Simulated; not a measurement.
# The perfect Nb wire along [100], 4 atoms a period

Wanted: the relaxed geometry and the bands of the Nb wire along [100], 4 atoms a period.

Calculated with an electronic-structure code; DFT PBE, plane waves, PAW; relaxation of a wire's period; PAW set soft_1, in the first sound run; inputs show where later runs differ.

## (1) The starting structure

The cell holds 4 atoms: 4 Nb. Its edges and angles: a = 10.110 Å, b = 10.110 Å, c = 3.310 Å, α = 90.0°, β = 90.0°, γ = 90.0°. Vacuum lies along a and b. The structure's axis is c.

## (2) The relaxed wire

Band widths follow the bond lengths, so the wire is relaxed first. The atoms and the third cell vector are free; the box across stays fixed as vacuum. A Fermi-Dirac smearing is set since the result may be a metal. The pressure printed is a third of the stress's trace over the whole box, vacuum included; only the stress along the axis is relaxed.

Input file input.yaml:

```yaml
crystal:
  lattice:
    - [10.11, 0.0, 0.0]
    - [0.0, 10.11, 0.0]
    - [0.0, 0.0, 3.31]
  atoms:
    - { symbol: Nb, position: [0.336300692, 0.5, 0.0] }
    - { symbol: Nb, position: [0.663699308, 0.5, 0.0] }
    - { symbol: Nb, position: [0.5, 0.336300692, 0.5] }
    - { symbol: Nb, position: [0.5, 0.663699308, 0.5] }
kpoints:
  mp_grid: { grid: [1, 1, 25] }
scf:
  occupations: { method: fermi_dirac, width: 0.05 }
hamiltonian:
  xc: pbe
  pseudopotentials: { kind: paw, paw: { folder: soft_1 } }
relax:
  cell: { fix: [a, b, alpha, beta, gamma] }
  max_steps: 45
  f_tol: 0.03
```

Started as:

```sh
> dft run input.yaml --threads 4 --pin off --max-ram 16384MiB --backend cpu --events-out ev --progress --plain --runs-dir out
```

Numbers of over 12 decimals in the logs are rounded to 6 here.

Output:

```text
Engine: dft, aarch64-unknown-linux-gnu
Pseudopotentials: kind: paw
Pseudopotential: Nb, paw, valence charge 13, recommended cutoff 420 eV (normal), soft_1/Nb.paw
Functional definition: PBE
  parameter kappa = 0.804
  parameter beta = 0.066725
  exchange = pbe_x(kappa = kappa, mu = beta*pi^2/3)
  correlation = pbe_c(beta = beta)
Crystal: 4 atoms, lattice volume = 338.322 Å³
Basis set: ecut = 420 eV, 6639 PW (Γ), exchange–correlation on 144×144×48 points (8 copies of the dense FFT grid, shifted against one another)
Bands: 32, of which v1, the nominal top of the filled ones, is band 26 counted from 1 (25 counted from 0)
Symmetry: 16 space group operations
Space group: P42/mmc (ITA 131), of the structure as read, at distance tolerance 7.0e-5 Å
k-points: 13 of 25
Non-local potential: Nb, projectors of the file, l = 0: 3, l = 1: 2, l = 2: 2, l = 3: 1
PAW form: soft (Blöchl's): semilocal exchange-correlation on the pseudo side does not see the compensation charge
PAW one-centre angular grid: Nb, 590 points (default); XC on 64 Gauss nodes
Initial density: superposition of atomic densities (neutral atoms: chi_scale 0, normalization atom)
Initial wavefunctions: pseudopotential atomic-orbital guess
Functional: x = pbe(κ = 0.804, μ = 0.219515), c = pbe(β = 0.066725)
SCF iter   1: F=—  HF=-18206.063755 eV  |F-HF|=—  |Δ(HF+E_count)|=         —  Δρ=4.31e-2  dr2=2.04e1  ethr=3.10e-3  ⟨swp⟩=7.9  Hψ=1809  notcnv=0
preconditioner: auto → Resta (q_TF=auto, 1.997 Å⁻¹)  ε∞=9.1  [insulator: Δε(μ)=0.398 eV  Ē_g=3.180 eV  σ=0.050 eV  W_gap=0.96  n_scr=38 (ndim 8)  ℏωp=9.0 eV  f_vac=0.538  D(μ)=0.37/eV (n_scr^D=0)  ε∞_Penn≈9.1  vacuum switching on, ρ_ref=7.3e-4 e/Å³]
SCF iter   2: F=—  HF=-18201.899771 eV  |F-HF|=—  |Δ(HF+E_count)|=    4.16e0  Δρ=2.13e-2  dr2=5.02e0  ethr=3.10e-3  ⟨swp⟩=3.3  Hψ=1098  notcnv=0
preconditioner: auto → LDOS  [insulator: Δε(μ)=0.245 eV  Ē_g=2.706 eV  σ=0.050 eV  W_gap=0.83  n_scr=38 (ndim 8)  ℏωp=9.0 eV  f_vac=0.527  D(μ)=1.36/eV (n_scr^D=4)  ε∞_Penn≈12.1  β→1.0]
SCF iter   3: F=—  HF=-18200.952819 eV  |F-HF|=—  |Δ(HF+E_count)|=   9.47e-1  Δρ=1.05e-2  dr2=7.45e-1  ethr=3.10e-3  ⟨swp⟩=4.1  Hψ=1083  notcnv=0  defer=1
SCF iter   4: F=—  HF=-18200.765020 eV  |F-HF|=—  |Δ(HF+E_count)|=   1.88e-1  Δρ=1.75e-3  dr2=1.27e-2  ethr=1.43e-3  ⟨swp⟩=2.8  Hψ=682  notcnv=0
SCF iter   5: F=—  HF=-18200.770915 eV  |F-HF|=—  |Δ(HF+E_count)|=   5.89e-3  Δρ=6.46e-4  dr2=1.40e-3  ethr=2.45e-5  ⟨swp⟩=2.2  Hψ=675  notcnv=0
SCF iter   6: F=—  HF=-18200.771711 eV  |F-HF|=—  |Δ(HF+E_count)|=   7.96e-4  Δρ=1.95e-4  dr2=1.62e-4  ethr=2.69e-6  ⟨swp⟩=3.1  Hψ=863  notcnv=0
SCF iter   7: F=—  HF=-18200.771859 eV  |F-HF|=—  |Δ(HF+E_count)|=   1.48e-4  Δρ=5.37e-5  dr2=2.50e-5  ethr=3.11e-7  ⟨swp⟩=2.0  Hψ=551  notcnv=0
SCF iter   8: F=—  HF=-18200.772011 eV  |F-HF|=—  |Δ(HF+E_count)|=   1.52e-4  Δρ=1.56e-5  dr2=1.38e-6  ethr=4.80e-8  ⟨swp⟩=2.3  Hψ=633  notcnv=0
SCF iter   9: F=—  HF=-18200.772012 eV  |F-HF|=—  |Δ(HF+E_count)|=   6.62e-7  Δρ=5.58e-6  dr2=1.38e-7  ethr=2.66e-9  ⟨swp⟩=2.9  Hψ=816  notcnv=0
SCF iter  10: F=-18200.772012 eV  HF=-18200.772012 eV  |F-HF|=2.25e-9  |Δ(HF+E_count)|=   1.47e-7  Δρ=1.51e-6  dr2=1.17e-8  ethr=1.92e-10  ⟨swp⟩=5.2  Hψ=1425  notcnv=0
SCF 1 converged in 10 iterations: F = -18200.772012 eV  dr2 = 1.17e-8
  greatest PAW one-centre occupation: 0.998 electrons in one spin orbital (limit 2), on the Nb atom at site 3 (counted from 0), in its partial waves of l = 0
relax step   1: F+E_penalty+E_count = -18200.77201226 eV  Δ(F+E_penalty+E_count) = +0.000e0 eV  max|allowed force component| = 3.192e0 eV/Å  Δτ_max = 0.0000 Å  P = -5.412 GPa  Ω = 338.322 Å³  fix = [a, b, alpha, beta, gamma]  reactions: a -5.041, b -5.041 GPa  (10 SCF iters, dr2 threshold 1.00e-7 eV, accepted)
Crystal: 4 atoms, lattice volume = 332.473 Å³
Basis set: ecut = 420 eV, 6535 PW (Γ), exchange–correlation on 144×144×48 points (8 copies of the dense FFT grid, shifted against one another)
Initial density: handed on by an earlier stage of this run
Initial wavefunctions: those handed on with the density
iter 1 solved again at ethr=2.64e-3 eV; its pass at ethr=3.10e-3 eV (dr2=1.37e0 eV) is discarded
SCF iter   1: F=—  HF=-18202.436170 eV  |F-HF|=—  |Δ(HF+E_count)|=         —  Δρ=1.58e-2  dr2=1.40e0  ethr=2.64e-3  ⟨swp⟩=1.1  Hψ=2524  notcnv=0
preconditioner: auto → LDOS  [insulator: Δε(μ)=0.144 eV  Ē_g=2.998 eV  σ=0.050 eV  W_gap=0.62  n_scr=38 (ndim 8)  ℏωp=9.1 eV  f_vac=0.601  D(μ)=3.10/eV (n_scr^D=12)  ε∞_Penn≈10.2  β→1.0]
SCF iter   2: F=—  HF=-18202.517060 eV  |F-HF|=—  |Δ(HF+E_count)|=   8.09e-2  Δρ=1.05e-2  dr2=1.94e0  ethr=2.64e-3  ⟨swp⟩=3.5  Hψ=867  notcnv=0
SCF iter   3: F=—  HF=-18202.235209 eV  |F-HF|=—  |Δ(HF+E_count)|=   2.82e-1  Δρ=2.54e-3  dr2=5.46e-2  ethr=2.64e-3  ⟨swp⟩=3.1  Hψ=754  notcnv=0
SCF iter   4: F=—  HF=-18202.228519 eV  |F-HF|=—  |Δ(HF+E_count)|=   6.69e-3  Δρ=5.79e-4  dr2=1.49e-3  ethr=1.05e-4  ⟨swp⟩=2.2  Hψ=722  notcnv=0
SCF iter   5: F=—  HF=-18202.229101 eV  |F-HF|=—  |Δ(HF+E_count)|=   5.82e-4  Δρ=1.77e-4  dr2=1.61e-4  ethr=2.86e-6  ⟨swp⟩=2.0  Hψ=706  notcnv=0
SCF iter   6: F=—  HF=-18202.229416 eV  |F-HF|=—  |Δ(HF+E_count)|=   3.16e-4  Δρ=6.42e-5  dr2=3.01e-5  ethr=3.10e-7  ⟨swp⟩=2.9  Hψ=789  notcnv=0
SCF iter   7: F=—  HF=-18202.229422 eV  |F-HF|=—  |Δ(HF+E_count)|=   5.71e-6  Δρ=1.52e-5  dr2=2.50e-6  ethr=5.79e-8  ⟨swp⟩=2.2  Hψ=618  notcnv=0
SCF iter   8: F=-18202.229423 eV  HF=-18202.229423 eV  |F-HF|=6.13e-9  |Δ(HF+E_count)|=   4.71e-7  Δρ=2.77e-6  dr2=8.88e-8  ethr=7.69e-10  ⟨swp⟩=5.3  Hψ=1590  notcnv=0
SCF 2 converged in 8 iterations: F = -18202.229423 eV  dr2 = 8.88e-8
relax step   2: F+E_penalty+E_count = -18202.22942266 eV  Δ(F+E_penalty+E_count) = -1.457e0 eV  max|allowed force component| = 4.338e-1 eV/Å  Δτ_max = 0.1935 Å  P = -0.095 GPa  Ω = 332.473 Å³  energy of the carried Pulay correction = +1.606e-4 eV  fix = [a, b, alpha, beta, gamma]  reactions: a +0.629, b +0.629 GPa  (8 SCF iters, dr2 threshold 4.00e-7 eV, accepted)
Crystal: 4 atoms, lattice volume = 315.973 Å³
Basis set: ecut = 420 eV, 6167 PW (Γ), exchange–correlation on 144×144×48 points (8 copies of the dense FFT grid, shifted against one another)
iter 1 solved again at ethr=6.78e-5 eV; its pass at ethr=3.10e-3 eV (dr2=3.52e-2 eV) is discarded
SCF iter   1: F=—  HF=-18202.301909 eV  |F-HF|=—  |Δ(HF+E_count)|=         —  Δρ=4.24e-3  dr2=3.58e-2  ethr=6.78e-5  ⟨swp⟩=2.2  Hψ=2703  notcnv=0
preconditioner: auto → LDOS  [metal: Δε(μ)=0.100 eV  Ē_g=2.888 eV  σ=0.050 eV  W_gap=0.40  n_scr=36 (ndim 8)  ℏωp=9.3 eV  f_vac=0.585  D(μ)=5.21/eV (n_scr^D=20)  β→1.0]
SCF iter   2: F=—  HF=-18202.296759 eV  |F-HF|=—  |Δ(HF+E_count)|=   5.15e-3  Δρ=1.03e-3  dr2=2.62e-3  ethr=6.78e-5  ⟨swp⟩=3.0  Hψ=852  notcnv=0
SCF iter   3: F=—  HF=-18202.297451 eV  |F-HF|=—  |Δ(HF+E_count)|=   6.92e-4  Δρ=4.37e-4  dr2=1.02e-3  ethr=5.04e-6  ⟨swp⟩=2.2  Hψ=807  notcnv=0
SCF iter   4: F=—  HF=-18202.297352 eV  |F-HF|=—  |Δ(HF+E_count)|=   9.90e-5  Δρ=2.10e-4  dr2=4.84e-4  ethr=1.97e-6  ⟨swp⟩=2.2  Hψ=676  notcnv=0
SCF iter   5: F=—  HF=-18202.297392 eV  |F-HF|=—  |Δ(HF+E_count)|=   3.98e-5  Δρ=1.14e-4  dr2=6.60e-5  ethr=9.30e-7  ⟨swp⟩=2.0  Hψ=542  notcnv=0
SCF iter   6: F=—  HF=-18202.297587 eV  |F-HF|=—  |Δ(HF+E_count)|=   1.96e-4  Δρ=3.74e-5  dr2=1.12e-5  ethr=1.27e-7  ⟨swp⟩=2.0  Hψ=528  notcnv=0
SCF iter   7: F=-18202.297592 eV  HF=-18202.297592 eV  |F-HF|=3.98e-7  |Δ(HF+E_count)|=   4.76e-6  Δρ=9.05e-6  dr2=3.84e-7  ethr=7.69e-10  ⟨swp⟩=4.1  Hψ=1971  notcnv=0
SCF 3 converged in 7 iterations: F = -18202.297592 eV  dr2 = 3.84e-7
relax step   3: F+E_penalty+E_count = -18202.29759234 eV  Δ(F+E_penalty+E_count) = -6.817e-2 eV  max|allowed force component| = 2.062e-1 eV/Å  Δτ_max = 0.0520 Å  P = -0.034 GPa  Ω = 315.973 Å³  energy of the carried Pulay correction = +6.293e-4 eV  fix = [a, b, alpha, beta, gamma]  reactions: a -0.295, b -0.295 GPa  (7 SCF iters, dr2 threshold 4.00e-7 eV, accepted)
Crystal: 4 atoms, lattice volume = 320.253 Å³
Basis set: ecut = 420 eV, 6239 PW (Γ), exchange–correlation on 144×144×48 points (8 copies of the dense FFT grid, shifted against one another)
iter 1 solved again at ethr=7.48e-6 eV; its pass at ethr=3.10e-3 eV (dr2=3.89e-3 eV) is discarded
SCF iter   1: F=—  HF=-18202.312081 eV  |F-HF|=—  |Δ(HF+E_count)|=         —  Δρ=1.27e-3  dr2=3.78e-3  ethr=7.48e-6  ⟨swp⟩=2.5  Hψ=2517  notcnv=0
preconditioner: auto → LDOS  [metal: Δε(μ)=0.025 eV  Ē_g=2.870 eV  σ=0.050 eV  W_gap=0.12  n_scr=38 (ndim 8)  ℏωp=9.3 eV  f_vac=0.592  D(μ)=4.01/eV (n_scr^D=20)  β→1.0]
SCF iter   2: F=—  HF=-18202.311885 eV  |F-HF|=—  |Δ(HF+E_count)|=   1.95e-4  Δρ=4.82e-4  dr2=2.22e-3  ethr=7.26e-6  ⟨swp⟩=2.0  Hψ=724  notcnv=0
SCF iter   3: F=—  HF=-18202.311849 eV  |F-HF|=—  |Δ(HF+E_count)|=   3.58e-5  Δρ=2.33e-4  dr2=6.19e-4  ethr=4.26e-6  ⟨swp⟩=2.0  Hψ=689  notcnv=0
SCF iter   4: F=—  HF=-18202.311781 eV  |F-HF|=—  |Δ(HF+E_count)|=   6.80e-5  Δρ=9.41e-5  dr2=5.70e-5  ethr=1.19e-6  ⟨swp⟩=2.0  Hψ=544  notcnv=0
SCF iter   5: F=—  HF=-18202.311944 eV  |F-HF|=—  |Δ(HF+E_count)|=   1.63e-4  Δρ=3.27e-5  dr2=7.24e-6  ethr=1.10e-7  ⟨swp⟩=2.0  Hψ=563  notcnv=0
SCF iter   6: F=-18202.311947 eV  HF=-18202.311946 eV  |F-HF|=1.80e-7  |Δ(HF+E_count)|=   2.43e-6  Δρ=5.94e-6  dr2=1.39e-7  ethr=7.69e-10  ⟨swp⟩=4.0  Hψ=2012  notcnv=0
SCF 4 converged in 6 iterations: F = -18202.311947 eV  dr2 = 1.39e-7
relax step   4: F+E_penalty+E_count = -18202.31194651 eV  Δ(F+E_penalty+E_count) = -1.435e-2 eV  max|allowed force component| = 3.333e-2 eV/Å  Δτ_max = 0.0152 Å  P = -0.002 GPa  Ω = 320.253 Å³  energy of the carried Pulay correction = +5.055e-4 eV  fix = [a, b, alpha, beta, gamma]  reactions: a -0.024, b -0.024 GPa  (6 SCF iters, dr2 threshold 4.00e-7 eV, accepted)
Crystal: 4 atoms, lattice volume = 320.774 Å³
iter 1 solved again at ethr=1.96e-7 eV; its pass at ethr=3.10e-3 eV (dr2=1.02e-4 eV) is discarded
SCF iter   1: F=—  HF=-18202.312002 eV  |F-HF|=—  |Δ(HF+E_count)|=         —  Δρ=2.02e-4  dr2=1.07e-4  ethr=1.96e-7  ⟨swp⟩=3.0  Hψ=2377  notcnv=0
preconditioner: auto → LDOS  [metal: Δε(μ)=0.036 eV  Ē_g=2.870 eV  σ=0.050 eV  W_gap=0.18  n_scr=38 (ndim 8)  ℏωp=9.3 eV  f_vac=0.592  D(μ)=3.84/eV (n_scr^D=20)  β→1.0]
SCF iter   2: F=—  HF=-18202.311994 eV  |F-HF|=—  |Δ(HF+E_count)|=   8.49e-6  Δρ=8.71e-5  dr2=8.26e-5  ethr=1.96e-7  ⟨swp⟩=2.0  Hψ=711  notcnv=0
SCF iter   3: F=—  HF=-18202.311984 eV  |F-HF|=—  |Δ(HF+E_count)|=   9.89e-6  Δρ=3.44e-5  dr2=1.20e-5  ethr=1.59e-7  ⟨swp⟩=2.0  Hψ=654  notcnv=0
SCF iter   4: F=—  HF=-18202.312152 eV  |F-HF|=—  |Δ(HF+E_count)|=   1.68e-4  Δρ=1.09e-5  dr2=5.63e-7  ethr=2.30e-8  ⟨swp⟩=2.1  Hψ=577  notcnv=0
SCF iter   5: F=—  HF=-18202.312152 eV  |F-HF|=—  |Δ(HF+E_count)|=   1.80e-7  Δρ=3.87e-6  dr2=7.01e-8  ethr=1.08e-9  ⟨swp⟩=2.5  Hψ=738  notcnv=0
SCF iter   6: F=-18202.312152 eV  HF=-18202.312152 eV  |F-HF|=2.55e-9  |Δ(HF+E_count)|=   6.73e-8  Δρ=7.63e-7  dr2=1.73e-9  ethr=1.34e-10  ⟨swp⟩=5.0  Hψ=1497  notcnv=0
SCF 5 converged in 6 iterations: F = -18202.312152 eV  dr2 = 1.73e-9
  greatest PAW one-centre occupation: 0.998 electrons in one spin orbital (limit 2), on the Nb atom at site 1 (counted from 0), in its partial waves of l = 0
relax step   5: F+E_penalty+E_count = -18202.31215231 eV  Δ(F+E_penalty+E_count) = -2.058e-4 eV  max|allowed force component| = 5.454e-3 eV/Å  Δτ_max = 0.0025 Å  P = +0.025 GPa  Ω = 320.774 Å³  energy of the carried Pulay correction = +4.905e-4 eV  fix = [a, b, alpha, beta, gamma]  reactions: a +0.034, b +0.034 GPa  (6 SCF iters, dr2 threshold 6.94e-8 eV, accepted)
Initial wavefunctions: pseudopotential atomic-orbital guess (no wavefunctions were taken with the density)
iter 1 solved again at ethr=1.66e-7 eV; its pass at ethr=3.10e-3 eV (dr2=8.64e-5 eV) is discarded
SCF iter   1: F=—  HF=-18202.311495 eV  |F-HF|=—  |Δ(HF+E_count)|=         —  Δρ=4.18e-5  dr2=7.24e-7  ethr=1.66e-7  ⟨swp⟩=4.8  Hψ=3158  notcnv=0
preconditioner: auto → LDOS  [metal: Δε(μ)=0.035 eV  Ē_g=2.869 eV  σ=0.050 eV  W_gap=0.17  n_scr=38 (ndim 8)  ℏωp=9.3 eV  f_vac=0.592  D(μ)=3.85/eV (n_scr^D=20)  β→1.0]
SCF iter   2: F=—  HF=-18202.311662 eV  |F-HF|=—  |Δ(HF+E_count)|=   1.66e-4  Δρ=5.00e-6  dr2=4.34e-8  ethr=1.39e-9  ⟨swp⟩=2.6  Hψ=803  notcnv=0
SCF iter   3: F=—  HF=-18202.311662 eV  |F-HF|=—  |Δ(HF+E_count)|=   7.46e-9  Δρ=1.68e-6  dr2=1.38e-8  ethr=8.34e-11  ⟨swp⟩=2.1  Hψ=760  notcnv=0
SCF iter   4: F=—  HF=-18202.311662 eV  |F-HF|=—  |Δ(HF+E_count)|=   3.41e-9  Δρ=4.75e-7  dr2=1.44e-9  ethr=2.66e-11  ⟨swp⟩=2.8  Hψ=810  notcnv=0
SCF iter   5: F=—  HF=-18202.311662 eV  |F-HF|=—  |Δ(HF+E_count)|=  3.49e-10  Δρ=8.82e-8  dr2=4.51e-11  ethr=2.78e-12  ⟨swp⟩=3.0  Hψ=793  notcnv=0
SCF iter   6: F=-18202.311662 eV  HF=-18202.311662 eV  |F-HF|=0.00e0  |Δ(HF+E_count)|=  2.18e-11  Δρ=4.13e-8  dr2=1.18e-11  ethr=1.00e-12  ⟨swp⟩=4.9  Hψ=1515  notcnv=0
SCF 6 converged in 6 iterations: F = -18202.311662 eV  dr2 = 1.18e-11
relax step   6: F+E_penalty+E_count = -18202.31166168 eV  Δ(F+E_penalty+E_count) = +4.906e-4 eV  max|allowed force component| = 5.646e-3 eV/Å  Δτ_max = 0.0000 Å  P = +0.026 GPa  Ω = 320.774 Å³  fix = [a, b, alpha, beta, gamma]  reactions: a +0.035, b +0.035 GPa  stress off target by 6.39e-3 GPa on what of the cell is left free  SCF on the basis re-selected at this cell (its energy is not comparable with the rows above)  (6 SCF iters)
basis re-selected at this cell: Δ(F+E_penalty+E_count) = +4.906e-4 eV, ΔP = +0.001 GPa vs the last step (what re-selecting the basis moved, of the pressure what is left beyond the Pulay correction that the steps carried, after the strain that the cell walked since its last selection, with what the two solves' SCF thresholds leave and, on support functions, any second-order correction that the steps lacked; it is no m [...]
SCF converged after 6 iterations
Free energy (F): -18202.311662 eV
Harris-Foulkes:  -18202.311662 eV  (|F-HF|=0.00e0)
Internal energy: -18202.278594 eV  (E = F + TS)
E sigma→0 (E₀):  -18202.295128 eV
Entropy (-TS):   -0.033068 eV (-8.267 meV/atom)
Fermi energy:    1.654143 eV
--- Per-component energies (eV) ---
  E_band       = -1126.707825
  E_kinetic    = 1491.426077
  E_local      = -14962.030419  (includes V_loc(G=0)·N_el)
  E_nonlocal   = 389.980083
  E_hartree    = 6612.047235
  E_xc         = -657.216760
  E_vxc        = -794.745174  (∫ρ·V_xc dr)
  E_paw        = -12331.749994  (= ΣΔE_a)
  E_vpaw       = -475.433307  (= ΣTr[D̂ρ^β])
  E_aug_tail   = 0.000174  (compensation charges beyond the density's cutoff)
  E_ewald      = 1255.265010
  E_smearing   = -0.033068  (= −TS)
  E_closure    = -0.000000  (closes the sum)
  Σ components = -18202.311662   (vs F -18202.311662, Δ=0.00e0)
--- Forces (eV/Å), atoms counted from 1 ---
  atom   1  Nb    -0.00564568     0.00000000     0.00000000
  atom   2  Nb     0.00564568     0.00000000     0.00000000
  atom   3  Nb     0.00000000    -0.00564568     0.00000000
  atom   4  Nb     0.00000000     0.00564568     0.00000000
  max |Σ_I F_I| component: 1.73e-18 eV/Å
--- Stress (GPa, compression-positive) ---
        0.035493       0.000000       0.000000
        0.000000       0.035493       0.000000
        0.000000       0.000000       0.006395
  P = ⅓ Tr σ = 0.0258 GPa (0.258 kbar)
--- Relaxed structure (5 steps of the walk, 5 accepted, 1 SCFs on fresh bases) ---
  F+E_penalty+E_count = -18202.31166168 eV   max|allowed force component| = 5.646e-3 eV/Å   (the final SCF, on the basis selected at the relaxed cell)
  cell:  # Å, volume = 320.7743 Å³
    - [10.11, 0.0, 0.0]
    - [0.0, 10.11, 0.0]
    - [0.0, 0.0, 3.138321]
  atoms:
    - { symbol: Nb, position: [0.352045, 0.500000, 0.0] }
    - { symbol: Nb, position: [0.647955, 0.500000, 0.0] }
    - { symbol: Nb, position: [0.500000, 0.352045, 0.5] }
    - { symbol: Nb, position: [0.500000, 0.647955, 0.5] }
```

The job ended after 13 s (4 threads of Arm Neoverse V1, shared host; peak memory 0.62 GiB; 50 s of CPU time).

(Continued in part 2 of 2.)

[Logs are printed without paths, hosts, clocks, repeated set-up lines and the standing remarks that a program may print on its own settings, such as how far it seeks lower states.]

[Hosts, paths, dates, database ids (printed as entryN), source tags and the programs' standing remarks are cut or masked in the printed files.]
